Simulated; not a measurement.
Entries from a set of simulations; values are calculated unless marked as measured.

## Stretching the linear Fe chain

The cell holds 1 atom: 1 Fe. Its edges and angles: a = 7.500 Å, b = 7.500 Å, c = 2.223 Å, α = 90.0°, β = 90.0°, γ = 90.0°. Vacuum lies along a and b. The structure's axis is c.

```xyz
1
Lattice="7.5000 0.0000 0.0000 0.0000 7.5000 0.0000 0.0000 0.0000 2.2232" Properties=species:S:1:pos:R:3
Fe    3.7500    3.7500    0.0000
```

```yaml
method: DFT PBEsol, plane waves, PAW; relaxation of a chain's period (and 1 further level or step)
program: unnamed code
settings_of_one_run: cutoff 420 eV, 1×1×33 k-mesh, Fermi-Dirac occupations, smearing width 0.05 eV, collinear spin, starting moments 3 μB
cost: 10 runs, 4.4 min in all on 4 threads of Arm Neoverse V2, shared host (the runs of this entry)
notes: The run is spin-polarised, with a total moment of 3.28 μB a cell (absolute 3.30). Values taken over the cell’s volume include its vacuum. No search over magnetic orders was made; another may lie lower. For the perfect chain only parallel moments were started; its antiparallel and spiral orders were not tested. The lead’s cell of one atom keeps the chain straight and evenly spaced; a zigzag or dimerised form may lie lower.
relaxed_cell_length: 2.223 Å
conductance_at_period_x_0p88: 5.00 G₀
conductance_at_period_x_1p0: 3.00 G₀
conductance_at_period_x_1p13: 2.99 G₀
conductance_at_period_x_1p3: 1.58 G₀
absolute_moment_at_period_x_0p88: 2.01 μB
absolute_moment_at_period_x_1p0: 3.30 μB
absolute_moment_at_period_x_1p3: 3.57 μB
```

The moment is 2.01 μB at the shortest period and 3.57 μB at the longest; it jumps by 1.17 μB between two neighbouring lengths, a change of magnetic state rather than a smooth growth. The conductance goes from 5.00 G₀ at the shortest period to 1.58 G₀ at the longest, while the magnetic state changes too.

### Stretching the linear Pd chain

The cell holds 1 atom: 1 Pd. Cell: a = 7.500 Å, b = 7.500 Å, c = 2.418 Å, α = 90.0°, β = 90.0°, γ = 90.0°. Vacuum lies along a and b. The structure's axis is c.

```yaml
method: DFT PBE, plane waves, PAW; relaxation of a chain's period (and 1 further level or step)
program: unnamed code
settings_of_one_run: cutoff 420 eV, 1×1×31 k-mesh, Fermi-Dirac occupations, smearing width 0.05 eV, collinear spin, starting moments 0.6 μB
cost: 10 runs, 2.8 min in all on 4 threads of Arm Neoverse V2, shared host (the runs of this entry)
notes: The run is spin-polarised, with a total moment of 0.27 μB a cell (absolute 0.27). Values taken over the cell’s volume include its vacuum. No search over magnetic orders was made; another may lie lower. For the perfect chain only parallel moments were started; its antiparallel and spiral orders were not tested. The lead’s cell of one atom keeps the chain straight and evenly spaced; a zigzag or dimerised form may lie lower.
relaxed_cell_length: 2.418 Å
conductance_at_period_x_0p88: 4.00 G₀
conductance_at_period_x_1p0: 3.98 G₀
conductance_at_period_x_1p13: 2.50 G₀
conductance_at_period_x_1p3: 1.43 G₀
absolute_moment_at_period_x_0p88: 0 μB
absolute_moment_at_period_x_1p0: 0.185 μB
absolute_moment_at_period_x_1p3: 0.641 μB
```

In these runs no moment survives at the shortest period, and one is present from a factor of 1.0 on: longer bonds narrow the bands, which favours exchange splitting. The conductance goes from 4.00 G₀ at the shortest period to 1.43 G₀ at the longest, while the magnetic state changes too.

[Logs are printed without paths, hosts, clocks, repeated set-up lines and the standing remarks that a program may print on its own settings, such as how far it seeks lower states.]

[Hosts, paths, dates, database ids (printed as entryN), source tags and the programs' standing remarks are cut or masked in the printed files.]
